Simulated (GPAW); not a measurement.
# ScI3 monolayer: simulated STM images

Wanted: filled- and empty-state images of ScI3 monolayer, with its work function.

Calculated with GPAW 26.7.0; GPAW, PAW setups; layer in a repeated cell with vacuum, relaxation of atoms and in-plane cell, in the first sound run; inputs show where later runs differ.

## Step 1: The structure

The cell holds 8 atoms: 6 I and 2 Sc. Its edges and angles: a = 7.628 Å, b = 7.628 Å, c = 19.478 Å, α = 90.0°, β = 90.0°, γ = 120.0°. Vacuum lies along c.

Structure file:

```cif
data_structure
_symmetry_space_group_name_H-M 'P 1'
_symmetry_Int_Tables_number 1
_cell_length_a 7.6275
_cell_length_b 7.6275
_cell_length_c 19.4781
_cell_angle_alpha 90.000
_cell_angle_beta 90.000
_cell_angle_gamma 120.000
_cell_volume 981.39
loop_
_atom_site_label
_atom_site_type_symbol
_atom_site_fract_x
_atom_site_fract_y
_atom_site_fract_z
_atom_site_occupancy
I1 I 0.64000 0.00000 0.41072 1
I2 I 0.00000 0.64000 0.41072 1
I3 I 0.36000 0.36000 0.41072 1
Sc4 Sc 0.33333 0.66667 0.50000 1
Sc5 Sc 0.66667 0.33333 0.50000 1
I6 I 0.36000 0.00000 0.58928 1
I7 I 0.00000 0.36000 0.58928 1
I8 I 0.64000 0.64000 0.58928 1
```

## Step 2: Relaxation

Forces are removed first; all later runs use this geometry.

The input, run.py:

```python
import json
import numpy as np
from ase import Atoms
from ase.filters import FrechetCellFilter
from ase.optimize import BFGS
from gpaw import GPAW, PW

slab = Atoms(
    ['I', 'I', 'I', 'Sc', 'Sc', 'I', 'I', 'I'],
    positions=[
        [4.88160, 0.00000, 8.00000],
        [-2.44080, 4.22759, 8.00000],
        [1.37295, 2.37802, 8.00000],
        [-0.00000, 4.40374, 9.73907],
        [3.81375, 2.20187, 9.73907],
        [2.74590, 0.00000, 11.47814],
        [-1.37295, 2.37802, 11.47814],
        [2.44080, 4.22759, 11.47814]],
    cell=[[7.6275, 0.0, 0.0], [-3.81375, 6.60561, 0.0], [0.0, 0.0, 19.4781]],
    pbc=[True, True, True])

slab.calc = GPAW(mode=PW(600), xc='PBE', kpts={'size': (6, 6, 1), 'gamma': True},
                 occupations={'name': 'fermi-dirac', 'width': 0.05}, nbands='160%',
                 convergence={'density': 1e-05}, maxiter=200,
                 symmetry={'tolerance': 1e-3}, txt='slab.txt')
result = {}
# The in-plane cell is free; stress needs a cell that repeats along all three vectors
path = []
opt = BFGS(FrechetCellFilter(slab, mask=[1, 1, 0, 0, 0, 1]), maxstep=0.2)
opt.attach(lambda: path.append((slab.get_potential_energy(), slab.positions.tolist(), slab.get_forces().tolist())))
result['relaxed'] = bool(opt.run(fmax=0.02, steps=45))
result['path'] = path
result['cell'] = slab.cell.tolist()
print('in-plane lattice', slab.cell.cellpar().round(4)[[0, 1, 5]])
energy = slab.get_potential_energy()
fermi = slab.calc.get_fermi_level()
v = slab.calc.get_electrostatic_potential().mean((0, 1)) - fermi
n = slab.calc.get_pseudo_density().mean((0, 1))
L = slab.cell[2, 2]
z = np.arange(len(v)) * L / len(v)
low, high = slab.positions[:, 2].min(), slab.positions[:, 2].max()
below, above = np.interp([low - 5.8, high + 5.8], z, v)
slopes = [np.interp(x, z, np.gradient(v, z)) for x in (low - 5.8, high + 5.8)]
eps = np.array([[slab.calc.get_eigenvalues(k, s) for k in range(len(slab.calc.get_ibz_k_points()))]
                for s in range(slab.calc.get_number_of_spins())]) - fermi
top, bottom = eps[eps < 0].max(), eps[eps > 0].min()
dipole = slab.get_dipole_moment()[2]
print(f'energy {energy:.4f} eV, Fermi level {fermi:.4f} eV, dipole {dipole:.5f} e A')
print(f'potential 5.8 A off the faces, from the Fermi level: lower {below:.4f} eV, upper {above:.4f} eV')
print(f'slope of the potential there: lower {slopes[0]:.5f}, upper {slopes[1]:.5f} eV/A')
print(f'nearest levels on the mesh: {top:.4f} and {bottom:.4f} eV')
print('magnetic moment', round(slab.get_magnetic_moment(), 3))
result.update(energy=energy, fermi=fermi, dipole=dipole, below=below, above=above, slopes=slopes, edges=[top, bottom],
              z=z.tolist(), v=v.tolist(), n=n.tolist(), positions=slab.positions.tolist(),
              forces=slab.get_forces(apply_constraint=False).tolist(), moments=slab.get_magnetic_moments().tolist())
json.dump(result, open('result.json', 'w'))
```

Run with:

```console
$ OMP_NUM_THREADS=1 OPENBLAS_NUM_THREADS=1 python run.py
```

The log of the run:

```text
Step          Energy          fmax
BFGS:    0      -28.226013        0.695014
BFGS:    1      -28.265834        0.653762
BFGS:    2      -28.476527        0.165630
BFGS:    3      -28.483397        0.148733
BFGS:    4      -28.484276        0.139855
BFGS:    5      -28.495962        0.101370
BFGS:    6      -28.503374        0.092517
BFGS:    7      -28.507899        0.052301
BFGS:    8      -28.508644        0.041053
BFGS:    9      -28.508883        0.040025
BFGS:   10      -28.509302        0.040535
BFGS:   11      -28.510258        0.043733
BFGS:   12      -28.511942        0.052601
BFGS:   13      -28.513761        0.046762
BFGS:   14      -28.514787        0.020410
BFGS:   15      -28.514976        0.002577
in-plane lattice [  7.3486   7.3486 120.    ]
energy -28.5150 eV, Fermi level -2.3927 eV, dipole 0.00190 e A
potential 5.8 A off the faces, from the Fermi level: lower 5.2890 eV, upper 5.2878 eV
slope of the potential there: lower 0.00024, upper 0.00032 eV/A
nearest levels on the mesh: -1.0493 and 1.2076 eV
magnetic moment 0.0
```

Wall time 65 min (1 thread of Arm Neoverse V1, shared host); peak memory 1.2 GiB.

This step gave:

| Item | Value |
| --- | --- |
| dipole along the normal | 0.001903 e·Å |
| levels nearest the Fermi level on the mesh | -1.049, 1.208 eV from the Fermi level |

Table of electrostatic potential energy of an electron (without an applied field's), less the Fermi level, planar mean by z:

z (Å), electrostatic potential energy of an electron (without an applied field's), less the Fermi level, planar mean (eV) and a bar from the least value:
```
      0.0        5.3 ##############################
      0.5        5.3 ##############################
      1.0        5.3 ##############################
      1.5        5.3 ##############################
      2.0        5.3 ##############################
      2.5        5.3 ##############################
      3.0        5.3 ##############################
      3.5        5.3 ##############################
      4.0        5.3 ##############################
      4.5        5.3 ##############################
      5.0        5.3 ##############################
      5.5        5.3 ##############################
      6.0        5.2 ##############################
      6.5        4.8 #############################
      7.0        3.1 ##########################
      7.5       -3.3 ################
      8.0      -13.2 
      8.5       -6.9 ##########
      9.0       -1.0 ####################
      9.5       -3.0 #################
     10.0       -2.9 #################
     10.5       -1.1 ####################
     11.0       -7.3 ##########
     11.5      -13.0 
     12.0       -2.8 #################
     12.5        3.2 ###########################
     13.0        4.8 #############################
     13.5        5.2 ##############################
     14.0        5.3 ##############################
     14.5        5.3 ##############################
     15.0        5.3 ##############################
     15.5        5.3 ##############################
     16.0        5.3 ##############################
     16.5        5.3 ##############################
     17.0        5.3 ##############################
     17.5        5.3 ##############################
     18.0        5.3 ##############################
     18.5        5.3 ##############################
     19.0        5.3 ##############################
```

Table of pseudo valence density, planar mean by z:

```csv
z (Å),"pseudo valence density, planar mean (e/Å³)"
0.00,0
0.52,0
1.04,0
1.57,0
2.09,0
2.61,0
3.13,1.0e-6
3.65,4.9e-6
4.17,2.3e-5
4.70,1.1e-4
5.22,5.3e-4
5.74,0.00252
6.26,0.0121
6.78,0.0549
7.30,0.191
7.83,0.184
8.35,0.224
8.87,0.228
9.39,0.322
9.91,0.444
10.43,0.208
10.96,0.272
11.48,0.126
12.00,0.239
12.52,0.0874
13.04,0.0203
13.57,0.00426
14.09,8.9e-4
14.61,1.9e-4
15.13,3.9e-5
15.65,8.1e-6
16.17,1.7e-6
16.70,0
17.22,0
17.74,0
18.26,0
18.78,0
19.30,0
```

The relaxation lowered the energy of the cell by 0.289 eV (energies extrapolated to zero smearing; the optimiser's log prints free energies). The largest force left on a free atom is 0.0025 eV/Å.

(Part 1 of 2 ends here.)

[Logs are printed without paths, hosts, clocks, repeated set-up lines and the standing remarks that a program may print on its own settings, such as how far it seeks lower states.]

[Hosts, paths, dates, database ids (printed as entryN), source tags and the programs' standing remarks are cut or masked in the printed files.]
